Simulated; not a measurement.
## RbVS3 (model cell, started as cubic perovskite with V in the octahedra): following an unstable mode

Which phase does RbVS3 (model cell, started as cubic perovskite with V in the octahedra) fall into along its unstable mode, and how much energy does it gain?

Program: an electronic-structure code. Level of theory: DFT PBEsol, scalar-relativistic, plane waves, PAW; PAW set soft_1. Results are calculated unless marked as measured.

The structure was built from a prototype and need not be the compound's stable phase.

## (1) The starting structure

The structure is cubic, space group Pm-3m (No. 221). Conventional cell: a = 4.643 Å, b = 4.643 Å, c = 4.643 Å, α = 90.00°, β = 90.00°, γ = 90.00°. Nearest to Rb lie 12 S at 3.28 Å. Nearest to V lie 6 S at 2.32 Å. Nearest to S lie 2 V at 2.32 Å and 4 Rb at 3.28 Å. Farther neighbours and most contacts between anions are not listed.

Coordinates:

```cif
data_structure
_symmetry_space_group_name_H-M 'Pm-3m'
_symmetry_Int_Tables_number 221
_cell_length_a 4.6427
_cell_length_b 4.6427
_cell_length_c 4.6427
_cell_angle_alpha 90.000
_cell_angle_beta 90.000
_cell_angle_gamma 90.000
_cell_volume 100.07
loop_
_atom_site_label
_atom_site_type_symbol
_atom_site_symmetry_multiplicity
_atom_site_Wyckoff_symbol
_atom_site_fract_x
_atom_site_fract_y
_atom_site_fract_z
_atom_site_occupancy
Rb1 Rb 1 a 0.00000 0.00000 0.00000 1
V1 V 1 b 0.50000 0.50000 0.50000 1
S1 S 3 c 0.50000 0.50000 0.00000 1
```

## (2) The dispersion

The cell comes from relaxations at this level that are not shown. Stability and thermal properties need the whole zone. Linear response on a 4×4×4 q mesh gives force constants as far as a supercell of that size would.

File input.yaml:

```yaml
crystal:
  lattice:
    - [4.6426622666, 0.0, 0.0]
    - [0.0, 4.6426622666, 0.0]
    - [0.0, 0.0, 4.6426622666]
  atoms:
    - { symbol: Rb, position: [0.0, 0.0, 0.0] }
    - { symbol: V, position: [0.5, 0.5, 0.5] }
    - { symbol: S, position: [0.5, 0.5, 0.0] }
    - { symbol: S, position: [0.5, 0.0, 0.5] }
    - { symbol: S, position: [0.0, 0.5, 0.5] }
kpoints:
  mp_grid: { grid: [8, 8, 8] }
hamiltonian:
  xc: pbesol
  pseudopotentials: { kind: paw, paw: { folder: soft_1 }, xc_functional: pbe }
scf:
  occupations: { method: methfessel_paxton, width: 0.2 }
output:
  eigenvalues: true
phonons:
  method: dfpt
  qmesh: [4, 4, 4]
  temperatures: { t_max: 1000, t_step: 50 }
  qpath:
    path:
      - [[0.0, 0.0, 0.0], [0.0, 0.5, 0.0], [0.5, 0.5, 0.0], [0.0, 0.0, 0.0], [0.5, 0.5, 0.5], [0.0, 0.5, 0.0]]
      - [[0.5, 0.5, 0.5], [0.5, 0.5, 0.0]]
    npoints: 10
```

The run is started by

```console
$ dft run input.yaml --threads 4 --pin off --max-ram 16384MiB --backend cpu --events-out ev --progress --plain --runs-dir out
```

Numbers of over 12 decimals in the logs are rounded to 6 here.

The program printed:

```text
Engine: dft, aarch64-unknown-linux-gnu
Pseudopotentials: kind: paw
Pseudopotential: Rb, paw, valence charge 9, recommended cutoff 420 eV (normal), soft_1/Rb.paw
Pseudopotential: V, paw, valence charge 13, recommended cutoff 420 eV (normal), soft_1/V.paw
Pseudopotential: S, paw, valence charge 6, recommended cutoff 420 eV (normal), soft_1/S.paw
Functional definition: PBEsol
  exchange = pbesol_x
  correlation = pbesol_c
Crystal: 5 atoms, lattice volume = 100.069 Å³
Basis set: ecut = 420 eV, 1935 PW (Γ), exchange–correlation on 64×64×64 points (8 copies of the dense FFT grid, shifted against one another)
Bands: 25, of which v1, the nominal top of the filled ones, is band 20 counted from 1 (19 counted from 0)
Symmetry: 48 space group operations
k-points: 35 of 512
Non-local potential: Rb, projectors of the file, l = 0: 3, l = 1: 2, l = 2: 2
Non-local potential: V, projectors of the file, l = 0: 3, l = 1: 2, l = 2: 3, l = 3: 1
Non-local potential: S, projectors of the file, l = 0: 2, l = 1: 2, l = 2: 1
PAW form: soft (Blöchl's): semilocal exchange-correlation on the pseudo side does not see the compensation charge
PAW frozen core: Rb, regenerated for the run's functional, and the local potential with it (the file was generated under x = pbe(κ = 0.804, μ = 0.219515), c = pbe(β = 0.066725))
PAW frozen core: V, regenerated for the run's functional, and the local potential with it (the file was generated under x = pbe(κ = 0.804, μ = 0.219515), c = pbe(β = 0.066725))
PAW frozen core: S, regenerated for the run's functional, and the local potential with it (the file was generated under x = pbe(κ = 0.804, μ = 0.219515), c = pbe(β = 0.066725))
PAW one-centre angular grid: Rb, 110 points (default); XC on 64 Gauss nodes
PAW one-centre angular grid: V, 590 points (default); XC on 64 Gauss nodes
PAW one-centre angular grid: S, 110 points (default); XC on 64 Gauss nodes
Initial density: superposition of atomic densities (chi_scale 0.1, normalization cell, long waves kept (reshape's long-wave potential 0.00 eV rms))
Initial wavefunctions: pseudopotential atomic-orbital guess
Functional: x = pbesol(κ = 0.804, μ = 0.123457), c = pbesol(β = 0.046)
SCF iter   1: F=—  HF=-8761.341533 eV  |F-HF|=—  |Δ(HF+E_count)|=         —  Δρ=3.31e-2  dr2=1.73e0  ethr=3.10e-3  ⟨swp⟩=8.6  Hψ=9904  notcnv=0  defer=3
automatic band count: the SCF goes on with 30 bands, as 25 were too few: the levels above may hold too much charge
preconditioner: auto → Kerker (q_TF=auto, 2.342 Å⁻¹)  [metal: Δε(μ)=0.080 eV  Ē_g=10.390 eV  σ=0.200 eV  W_gap=0.33  n_scr=18 (ndim 8)  ℏωp=20.3 eV  f_vac=0.000  D(μ)=2.51/eV (n_scr^D=18)]
SCF iter   2: F=—  HF=-8761.015584 eV  |F-HF|=—  |Δ(HF+E_count)|=   3.26e-1  S|Δr|=    0.00e0  Δρ=1.94e-2  dr2=6.50e-1  ethr=3.10e-3  ⟨swp⟩=2.2  Hψ=1563  notcnv=0  defer=35
SCF iter   3: F=—  HF=-8760.830547 eV  |F-HF|=—  |Δ(HF+E_count)|=   1.85e-1  S|Δr|=    0.00e0  Δρ=5.26e-3  dr2=4.20e-2  ethr=1.62e-3  ⟨swp⟩=2.7  Hψ=1807  notcnv=0  defer=35
SCF iter   4: F=—  HF=-8760.827501 eV  |F-HF|=—  |Δ(HF+E_count)|=   3.05e-3  S|Δr|=    0.00e0  Δρ=1.94e-3  dr2=7.67e-3  ethr=1.05e-4  ⟨swp⟩=1.3  Hψ=1063  notcnv=0  defer=36
SCF iter   5: F=—  HF=-8760.825664 eV  |F-HF|=—  |Δ(HF+E_count)|=   1.84e-3  S|Δr|=    0.00e0  Δρ=6.68e-4  dr2=6.66e-4  ethr=1.92e-5  ⟨swp⟩=2.1  Hψ=1415  notcnv=0  defer=37
SCF iter   6: F=—  HF=-8760.825600 eV  |F-HF|=—  |Δ(HF+E_count)|=   6.45e-5  S|Δr|=    0.00e0  Δρ=1.02e-4  dr2=1.57e-5  ethr=1.67e-6  ⟨swp⟩=2.1  Hψ=1412  notcnv=0  defer=38
SCF iter   7: F=—  HF=-8760.825607 eV  |F-HF|=—  |Δ(HF+E_count)|=   7.84e-6  S|Δr|=    0.00e0  Δρ=3.18e-5  dr2=2.63e-6  ethr=3.92e-8  ⟨swp⟩=2.2  Hψ=1571  notcnv=0  defer=38
SCF iter   8: F=—  HF=-8760.825599 eV  |F-HF|=—  |Δ(HF+E_count)|=   7.99e-6  S|Δr|=    0.00e0  Δρ=8.50e-6  dr2=1.41e-7  ethr=6.58e-9  ⟨swp⟩=2.4  Hψ=1591  notcnv=0  defer=51
SCF iter   9: F=—  HF=-8760.825600 eV  |F-HF|=—  |Δ(HF+E_count)|=   4.51e-8  S|Δr|=    0.00e0  Δρ=2.84e-6  dr2=1.16e-8  ethr=3.52e-10  ⟨swp⟩=2.8  Hψ=1672  notcnv=0  defer=51
SCF iter  10: F=—  HF=-8760.825600 eV  |F-HF|=—  |Δ(HF+E_count)|=   7.28e-9  S|Δr|=    0.00e0  Δρ=6.66e-7  dr2=4.94e-10  ethr=2.91e-11  ⟨swp⟩=2.0  Hψ=1427  notcnv=0  defer=51
[...]
SCF 1 converged in 12 iterations: F = -8760.825600 eV  dr2 = 6.88e-13
  greatest PAW one-centre occupation: 1.000 electrons in one spin orbital (limit 2), on the V atom at site 1 (counted from 0), in its partial waves of l = 0
Initial density: read from a saved state, or passed on in memory by an earlier SCF of this step, an earlier step, the calling program or the single point that the run made first
iter 1 solved again at ethr=2.06e-6 eV; its pass at ethr=3.10e-3 eV (dr2=8.24e-4 eV) is discarded
SCF iter   1: F=—  HF=-8760.825599 eV  |F-HF|=—  |Δ(HF+E_count)|=         —  Δρ=3.22e-6  dr2=1.89e-8  ethr=2.06e-6  ⟨swp⟩=3.2  Hψ=6714  notcnv=0
eigensolver tolerance schedule: the retry pair's looser diagonalisation over-reported the residual by 43658.75 of it (diagonalisation noise at an unbounded share of the residual, at the tolerance the schedule requests for it); recorded, not acted on — ethr = c·dr2/N_el stays at c = 1.0e-1
preconditioner: auto → Kerker (q_TF=auto, 2.342 Å⁻¹)  [metal: Δε(μ)=0.033 eV  Ē_g=7.483 eV  σ=0.200 eV  W_gap=0.14  n_scr=18 (ndim 8)  ℏωp=20.3 eV  f_vac=0.000  D(μ)=4.79/eV (n_scr^D=32)]
SCF iter   2: F=—  HF=-8760.825600 eV  |F-HF|=—  |Δ(HF+E_count)|=   7.97e-7  S|Δr|=    0.00e0  Δρ=1.68e-6  dr2=4.78e-9  ethr=4.72e-11  ⟨swp⟩=4.1  Hψ=2717  notcnv=0
SCF iter   3: F=—  HF=-8760.825600 eV  |F-HF|=—  |Δ(HF+E_count)|=  1.95e-10  S|Δr|=    0.00e0  Δρ=1.07e-6  dr2=2.02e-9  ethr=1.20e-11  ⟨swp⟩=1.0  Hψ=876  notcnv=0
SCF iter   4: F=—  HF=-8760.825600 eV  |F-HF|=—  |Δ(HF+E_count)|=  1.11e-10  S|Δr|=    0.00e0  Δρ=5.45e-7  dr2=5.37e-10  ethr=5.04e-12  ⟨swp⟩=1.0  Hψ=876  notcnv=0
SCF iter   5: F=—  HF=-8760.825600 eV  |F-HF|=—  |Δ(HF+E_count)|=  1.64e-11  S|Δr|=    0.00e0  Δρ=4.34e-7  dr2=3.42e-10  ethr=1.34e-12  ⟨swp⟩=1.3  Hψ=884  notcnv=0
SCF iter   6: F=—  HF=-8760.825600 eV  |F-HF|=—  |Δ(HF+E_count)|=  9.09e-12  S|Δr|=    0.00e0  Δρ=3.33e-7  dr2=2.01e-10  ethr=1.00e-12  ⟨swp⟩=1.0  Hψ=875  notcnv=0
SCF iter   7: F=—  HF=-8760.825600 eV  |F-HF|=—  |Δ(HF+E_count)|=  9.09e-12  S|Δr|=    0.00e0  Δρ=2.13e-7  dr2=8.34e-11  ethr=1.00e-12  ⟨swp⟩=1.0  Hψ=875  notcnv=0
SCF iter   8: F=—  HF=-8760.825600 eV  |F-HF|=—  |Δ(HF+E_count)|=    0.00e0  S|Δr|=    0.00e0  Δρ=1.73e-7  dr2=5.50e-11  ethr=1.00e-12  ⟨swp⟩=1.0  Hψ=875  notcnv=0
[...]
WARN: eigensolver did not converge in 6 slots of this pass, the one above among them; of largest residual over every band (k=8): 1 band(s) unlocked (lowest unlocked band 29, counted from 0; max residual 1.09e-2 eV among the unlocked bands, 1.09e-2 eV over every band); of lowest unlocked band (k=8): band 29
NSCF: frozen V_eff on 125 k-points
DFPT response loops at q = (0, 0, 0) (fractional): preconditioner auto → Kerker (q_TF=auto, 2.342 Å⁻¹) (partly filled bands, converged f_vac=0.000); β = 1.00, the filter's whole step (`scf.mixing.beta` (0.50) is not read by the response loops under this deck's `scf.mixing.preconditioner`; to damp them name `kerker` or `kerker_dos`, under which they read `scf.mixing.beta`, and type it under 1.00, their step now; both keys bind the ground state too); Broyden in place of MSR1
NSCF: frozen V_eff on 400 k-points
DFPT response loops at q = (0, 0, 0.25) (fractional): mixed as the last ones told, above
NSCF: frozen V_eff on 250 k-points
DFPT response loops at q = (0, 0, -0.5) (fractional): mixed as the last ones told, above
NSCF: frozen V_eff on 640 k-points
DFPT response loops at q = (0, 0.25, 0.25) (fractional): mixed as the last ones told, above
NSCF: frozen V_eff on 400 k-points
DFPT response loops at q = (0, 0.25, -0.5) (fractional): mixed as the last ones told, above
NSCF: frozen V_eff on 250 k-points
DFPT response loops at q = (0, -0.5, -0.5) (fractional): mixed as the last ones told, above
NSCF: frozen V_eff on 1024 k-points
DFPT response loops at q = (0.25, 0.25, 0.25) (fractional): mixed as the last ones told, above
NSCF: frozen V_eff on 640 k-points
DFPT response loops at q = (0.25, 0.25, -0.5) (fractional): mixed as the last ones told, above
NSCF: frozen V_eff on 400 k-points
DFPT response loops at q = (0.25, -0.5, -0.5) (fractional): mixed as the last ones told, above
NSCF: frozen V_eff on 250 k-points
DFPT response loops at q = (-0.5, -0.5, -0.5) (fractional): mixed as the last ones told, above
SCF converged after 12 iterations
Stability not checked: this state was not tested for a lower state beside it, because cold or Methfessel-Paxton smearing, or corrected tetrahedra, fill the levels in a way that the test cannot read (fill_not_monotonic; see scf.lower_state_search)
Free energy (F): -8760.825600 eV
Harris-Foulkes:  -8760.825600 eV  (|F-HF|=1.82e-12)
Internal energy: -8760.802918 eV  (E = F + TS)
E sigma→0 (E₀):  -8760.819929 eV
Entropy (-TS):   -0.022681 eV (-4.536 meV/atom)
Fermi energy:    7.811124 eV
--- Per-component energies (eV) ---
  E_band       = -282.984239
  E_kinetic    = 794.759312
  E_local      = -2463.805174  (includes V_loc(G=0)·N_el)
  E_nonlocal   = 373.797746
  E_hartree    = 907.805341
  E_xc         = -502.004406
  E_vxc        = -522.795356  (∫ρ·V_xc dr)
  E_paw        = -5448.133334  (= ΣΔE_a)
  E_vpaw       = -280.552452  (= ΣTr[D̂ρ^β])
  E_aug_tail   = 0.001026  (compensation charges beyond the density's cutoff)
  E_ewald      = -2423.682627
  E_core_change = 0.459199  (= ΣΔE_core)
  E_smearing   = -0.022681  (= −TS)
  E_closure    = -0.000000  (closes the sum)
  Σ components = -8760.825600   (vs F -8760.825600, Δ=0.00e0)
--- Band table (eV; the first three rows and the last of 35) ---
  k-point 0: bands = [... 16 lower, 6.6263, 6.9190, 6.9190, 6.9190, 7.7116, 7.7116, 7.7116, 8.2491, ... 6 higher]
  k-point 1: bands = [... 16 lower, 6.4906, 6.9266, 7.0513, 7.1868, 7.1868, 7.9185, 7.9185, 8.2609, ... 6 higher]
  k-point 2: bands = [... 16 lower, 6.2013, 6.2302, 6.9450, 7.2162, 7.2162, 8.2806, 8.4113, 8.4113, ... 6 higher]
  k-point 34: bands = [... 16 lower, 3.8591, 8.1892, 8.1892, 8.1892, 9.0275, 9.0275, 9.0275, 12.8168, ... 6 higher]
--- Phonons (Γ-DFPT): 4 representative perturbations + reference (Σ response iterations 12) ---
  ASR residual: 2.390e-5 → 0.000e0 eV/Å²; symmetrization residual: 3.229e-6 eV/Å²
  ASR residual per site (eV/Å²): 7.80e-6 1.19e-5 2.39e-5 2.39e-5 2.39e-5
  Γ frequencies (cm⁻¹): -76.42 -76.42 -76.42 0.00 0.00 0.00 126.27 126.27 126.27 147.82 147.82 147.82 303.10 303.10 303.10
--- Phonons (arbitrary-q DFPT): 10 irreducible q on the 4×4×4 mesh ---
  q = [0.0000, 0.0000, 0.0000] (star 1, of the zone-centre solve; hermiticity 8.18e-7, symmetrization 1.92e-12): -76.42 -76.42 -76.42 -0.00 -0.00 0.00 126.27 126.27 126.27 147.82 147.82 147.82 303.10 303.10 303.10
  q = [0.0000, 0.0000, 0.2500] (star 6, 9 solved perturbations in 1560 linear systems a pass and spin channel, the states on 200 of 512 k-point pairs; hermiticity 5.22e-7, symmetrization 4.36e-13): -149.34 -73.18 -73.18 55.90 55.90 80.38 124.76 124.76 143.35 146.69 167.38 167.38 296.78 296.78 311.15
  q = [0.0000, 0.0000, -0.5000] (star 3, 9 solved perturbations in 975 linear systems a pass and spin channel, the states on 125 of 512 k-point pairs; hermiticity 5.01e-7, symmetrization 4.88e-9): -84.20 -84.20 87.29 87.29 98.48 111.70 111.70 164.01 166.79 191.00 191.00 194.37 285.10 285.10 338.41
  q = [0.0000, 0.2500, 0.2500] (star 12, 9 solved perturbations in 2460 linear systems a pass and spin channel, the states on 320 of 512 k-point pairs; hermiticity 1.81e-6, symmetrization 2.86e-13): -137.39 -98.35 -75.29 61.02 78.34 94.11 131.95 140.12 144.88 150.26 169.97 195.23 286.24 290.00 332.87
  q = [0.0000, 0.2500, -0.5000] (star 12, 15 solved perturbations on 200 of 512 k-point pairs; hermiticity 7.97e-7, symmetrization 1.13e-7): -130.84 -85.85 80.78 81.82 91.32 131.17 148.85 149.72 170.54 187.91 196.39 220.70 250.22 276.96 358.03
  q = [0.0000, -0.5000, -0.5000] (star 3, 9 solved perturbations in 975 linear systems a pass and spin channel, the states on 125 of 512 k-point pairs; hermiticity 7.93e-7, symmetrization 1.67e-7): -114.36 -95.09 80.15 80.15 95.75 108.93 174.79 174.79 184.34 184.34 193.88 193.88 238.53 260.54 379.37
  q = [0.2500, 0.2500, 0.2500] (star 8, 4 solved perturbations in 1376 linear systems a pass and spin channel, the states on 512 of 512 k-point pairs; hermiticity 1.31e-6, symmetrization 3.05e-13): -81.54 -81.54 -34.41 74.17 74.17 99.02 128.56 128.56 130.93 190.93 197.26 197.26 283.47 283.47 355.77
  q = [0.2500, 0.2500, -0.5000] (star 12, 9 solved perturbations in 2460 linear systems a pass and spin channel, the states on 320 of 512 k-point pairs; hermiticity 1.10e-6, symmetrization 1.18e-7): -93.38 -66.18 84.05 88.65 88.81 122.10 125.17 135.76 189.99 198.04 221.76 222.34 228.35 264.40 380.64
  q = [0.2500, -0.5000, -0.5000] (star 6, 9 solved perturbations in 1560 linear systems a pass and spin channel, the states on 200 of 512 k-point pairs; hermiticity 4.82e-7, symmetrization 1.28e-7): -167.16 -76.38 85.43 85.43 92.67 107.85 128.81 128.81 195.38 195.38 222.68 222.68 222.76 240.28 401.73
  q = [-0.5000, -0.5000, -0.5000] (star 1, 4 solved perturbations in 350 linear systems a pass and spin channel, the states on 125 of 512 k-point pairs; hermiticity 4.22e-7, symmetrization 3.43e-8): -248.34 -248.34 89.74 89.74 89.74 107.71 107.71 107.71 189.31 189.31 189.31 241.33 241.33 241.33 416.63
  sum rule: each row above includes the acoustic sum rule's correction from the zone centre's row sums; it moved no ω² by more than (0.45 cm⁻¹)²
  mesh force constants: q→R imaginary residual 6.12e-19; ASR residual 2.390e-5 → 0.000e0 eV/Å²; symmetrization residual 1.599e-14 eV/Å²
  interpolated dispersion: 62 rows × 15 modes
  density of states and harmonic sums: on the 16×16×16 q-mesh, interpolated from the force constants of a 4×4×4 supercell (no non-analytic term)
  largest difference from the sums on the solved wave vectors: F 7.69e-2 eV, S 1.03e-4 and C_V 2.80e-5 eV/K
  zero-point energy: 0.138016 eV/cell   skipped modes (ω ≤ 0): 365, of them read as no rigid motion or as one in doubt: 362 (2.167e0 modes/cell left out, lowest -248.34 cm⁻¹)   left out of the sums: 1.44e-1 of the cell's modes: C_V's classical limit lies that fraction below 3 k_B per atom; for a crystal, a wire or a layer, F and S can be off by more, and a phonons.interpolated_qmesh denser along its periods is the remedy for the sampling
```

Run time: 15 min. Hardware: 4 threads of Arm Neoverse V1, shared host; peak memory 3.1 GiB.

This step gave:

```yaml
volume_per_atom: 20.01 Å³
gap_on_the_k_mesh: 0 eV
sum_rule_residual_before_enforcement: 2.39e-5 eV/Å²
lowest_frequency_on_the_path: -248.3 cm⁻¹
point_group: m-3m
highest_frequency_on_the_path_or_at_a_solved_wavevector: 416.6 cm⁻¹
highest_optical_mode_at_the_zone_centre_no_lo_to_term: 303.1 cm⁻¹
lowest_optical_zone_centre_mode: -76.42 cm⁻¹
lowest_mode_on_the_q_mesh_acoustic_modes_at_gamma_apart: -248.3 cm⁻¹
```

Frequencies (cm⁻¹) solved at each irreducible wavevector; negative means imaginary. Frequencies by wavevector, by row:

```csv
q in reciprocal lattice units,star,mode 1,mode 2,mode 3,mode 4,mode 13,mode 14,mode 15
0 0 0,1,-76.4,-76.4,-76.4,0,303.1,303.1,303.1
0 0 0.25,6,-149.3,-73.2,-73.2,55.9,296.8,296.8,311.1
0 0 -0.5,3,-84.2,-84.2,87.3,87.3,285.1,285.1,338.4
0 0.25 0.25,12,-137.4,-98.3,-75.3,61,286.2,290,332.9
0 0.25 -0.5,12,-130.8,-85.8,80.8,81.8,250.2,277,358
0 -0.5 -0.5,3,-114.4,-95.1,80.2,80.2,238.5,260.5,379.4
0.25 0.25 0.25,8,-81.5,-81.5,-34.4,74.2,283.5,283.5,355.8
0.25 0.25 -0.5,12,-93.4,-66.2,84,88.7,228.3,264.4,380.6
0.25 -0.5 -0.5,6,-167.2,-76.4,85.4,85.4,222.8,240.3,401.7
-0.5 -0.5 -0.5,1,-248.3,-248.3,89.7,89.7,241.3,241.3,416.6
```

Interpolated from a 4×4×4 q mesh. The phonon branches at the labelled points (cm⁻¹):

```csv
point,branch 1,branch 2,branch 3,branch 4,branch 12,branch 13,branch 14,branch 15
Γ,-76,-76,-76,0,148,303,303,303
halfway,-149,-73,-73,56,167,297,297,311
X,-84,-84,87,87,194,285,285,338
halfway,-131,-86,81,82,221,250,277,358
M,-114,-95,80,80,194,238,260,379
halfway,-137,-98,-75,61,195,286,290,333
Γ,-76,-76,-76,0,148,303,303,303
halfway,-82,-82,-34,74,197,284,284,356
R,-248,-248,90,90,241,241,241,417
halfway,-93,-66,84,89,222,228,264,381
X,-84,-84,87,87,194,285,285,338
jump to R,-248,-248,90,90,241,241,241,417
halfway,-167,-76,85,85,223,223,240,402
M,-114,-95,80,80,194,238,260,379
```

Symmetry leaves 10 wavevectors to solve. The lowest mode among them, the acoustic zeros apart, lies at q = (-0.5, -0.5, -0.5) and is imaginary, 248.3i cm⁻¹, so the energy falls along it.

## (3) The mode frozen in, largest atomic shift 0 Å

The mode followed lies at q = (-0.5, -0.5, -0.5) with frequency 248.3i cm⁻¹ and is 2-fold degenerate, the softest among the wavevectors solved. At small amplitude the distorted cell has space group no. 69 by a symmetry search on the positions. The undistorted cell that holds it gives the zero of energy on the same k mesh.

System of this step: RbVS3 (model cell, started as cubic perovskite with V in the octahedra). Symmetry: Pm-3m, No. 221, cubic system. Conventional cell: a = 4.643 Å, b = 4.643 Å, c = 4.643 Å, α = 90.00°, β = 90.00°, γ = 90.00°. Nearest to Rb lie 12 S at 3.28 Å. V has 6 S at 2.32 Å nearest. Nearest to S lie 2 V at 2.32 Å and 4 Rb at 3.28 Å. Farther neighbours and most contacts between anions are not listed.

input.yaml, the sections that differ from step 2:

```yaml
crystal:
  lattice:
    - [4.6426622666, 4.6426622666, 0.0]
    - [4.6426622666, 0.0, 4.6426622666]
    - [4.6426622666, 0.0, -4.6426622666]
  atoms:
    - { symbol: Rb, position: [0.0, 0.0, 0.0] }
    - { symbol: Rb, position: [0.0, 0.5, 0.5] }
    - { symbol: V, position: [0.5, 0.25, 0.75] }
    - { symbol: V, position: [0.5, 0.75, 0.25] }
    - { symbol: S, position: [0.5, 0.0, 0.0] }
    - { symbol: S, position: [0.5, 0.5, 0.5] }
    - { symbol: S, position: [0.0, 0.5, 0.0] }
    - { symbol: S, position: [0.0, 0.0, 0.5] }
    - { symbol: S, position: [0.5, 0.0, 0.5] }
    - { symbol: S, position: [0.5, 0.5, 0.0] }
output:
  forces: true
  stress: true
  eigenvalues: true
# kpoints, hamiltonian, scf: as in step 2
# phonons: removed
```

The program printed:

```text
[...]
Crystal: 10 atoms, lattice volume = 200.139 Å³
Basis set: ecut = 420 eV, 3839 PW (Γ), exchange–correlation on 90×90×90 points (8 copies of the dense FFT grid, shifted against one another)
Bands: 50, of which v1, the nominal top of the filled ones, is band 40 counted from 1 (39 counted from 0)
Symmetry: 96 space group operations
[...]
k-points: 29 of 512
[...]
k-point 0: bands = [... 36 lower, 6.8873, 7.7137, 7.7137, 7.7137, 8.1952, 8.1952, 8.1952, 8.2147, ... 6 higher]
  k-point 1: bands = [... 36 lower, 7.1766, 7.5305, 7.5305, 7.7067, 8.0425, 8.0425, 8.1159, 8.5719, ... 6 higher]
  k-point 2: bands = [... 36 lower, 7.0446, 7.6786, 7.6786, 7.7586, 7.7586, 7.7909, 7.9029, 8.7553, ... 6 higher]
  k-point 28: bands = [... 36 lower, 6.3541, 6.3541, 7.2067, 7.2067, 8.2892, 8.2892, 8.7927, 8.7927, ... 6 higher]
[key lines of the parts left out:]
SCF converged after 9 iterations
Free energy (F): -17521.672417 eV
Fermi energy:    7.809646 eV
P = ⅓ Tr σ = -0.0392 GPa (-0.392 kbar)
```

Run time: 4.5 s. Hardware: 4 threads; peak memory 0.63 GiB; 17 s of CPU time.

Numbers from this step:

```
pressure                         : -0.03925 GPa
energy from the undistorted cell : 0 meV/atom
```

The run ends at a pressure of -0.04 GPa.

[end of part 1 of 3]

[Logs are printed without paths, hosts, clocks, repeated set-up lines and the standing remarks that a program may print on its own settings, such as how far it seeks lower states.]

[Hosts, paths, dates, database ids (printed as entryN), source tags and the programs' standing remarks are cut or masked in the printed files.]
